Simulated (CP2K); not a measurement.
Consider phenol at its PBE geometry (Å).

```xyz
13

O     2.4551   -0.3934   -0.3555
C     1.1055   -0.1884   -0.1628
C     0.2320   -1.2091   -0.5570
C    -1.1425   -1.0372   -0.3855
C    -1.6534    0.1389    0.1759
C    -0.7716    1.1490    0.5699
C     0.6064    0.9901    0.4039
H     2.9332    0.3874   -0.0256
H     0.6408   -2.1197   -0.9937
H    -1.8210   -1.8323   -0.6955
H    -2.7272    0.2649    0.3055
H    -1.1534    2.0703    1.0097
H     1.2960    1.7795    0.7108
```

Method: CP2K XAS_TDP, all-electron GAPW, PBEh(45%), aug-cc-pVDZ, TDA, no relativity.

Question: Predict the bright core excitations at the C K edge.

Leading lines: C2 283.18 eV, C3 281.48 eV, C4 281.41 eV and C5 281.66 eV. The leading line of an atom is its first one with 35 % of the strongest within 2.5 eV of its lowest line over the strength cut. 

The first six lines of each atom with a strength over 0.0015:

| atom | energy (eV) | states | strength, one atom |
| --- | --- | --- | --- |
| C2 (bonded to 2 C and O) | 283.18 | 1 | 0.0624 |
|  | 285.96 | 1 | 0.0055 |
|  | 286.61 | 1 | 0.0107 |
|  | 286.99 | 1 | 0.0017 |
|  | 287.34 | 1 | 0.0058 |
|  | 288.33 | 1 | 0.0039 |
| C3 (bonded to 2 C and H) | 281.48 | 1 | 0.0475 |
|  | 284.31 | 1 | 0.0091 |
|  | 284.75 | 1 | 0.0023 |
|  | 285.19 | 1 | 0.0019 |
|  | 285.59 | 1 | 0.0019 |
|  | 285.95 | 1 | 0.0020 |
| C4 (bonded to 2 C and H) | 281.41 | 1 | 0.0535 |
|  | 284.33 | 1 | 0.0108 |
|  | 285.94 | 1 | 0.0017 |
|  | 286.11 | 1 | 0.0041 |
|  | 287.13 | 1 | 0.0064 |
|  | 288.06 | 1 | 0.0048 |
| C5 (bonded to 2 C and H) | 281.66 | 1 | 0.0510 |
|  | 284.06 | 1 | 0.0099 |
|  | 285.86 | 1 | 0.0025 |
|  | 285.94 | 1 | 0.0016 |
|  | 286.79 | 1 | 0.0042 |
|  | 286.95 | 1 | 0.0051 |

Lines are vertical, at one geometry, with no vibrational structure. Without a correction of the core level, line positions, and the gaps between valence and Rydberg lines, follow the share of exact exchange. At this level such K lines come out 3 to 6 eV under measured ones. Atoms with the same bonds but other surroundings in this conformer are left out. These values hold no scalar relativity, about 0.1 eV for C 1s. Rydberg lines, and the discretised continuum above threshold, depend on the basis and the box.

Cost of the run (CP2K, core-level spectrum, PBEh(45%), all-electron, C6H6O, 13 atoms, basis aug-cc-pVDZ): 71 s of wall time on 4 threads of Arm Neoverse V2, shared host.

[Banner, clock and machine lines of the logs are left out without a mark of their own.]

[Logs are printed without paths, hosts, clocks, repeated set-up lines and the standing remarks that a program may print on its own settings, such as how far it seeks lower states.]

[Hosts, paths, dates, database ids (printed as entryN), source tags and the programs' standing remarks are cut or masked in the printed files.]
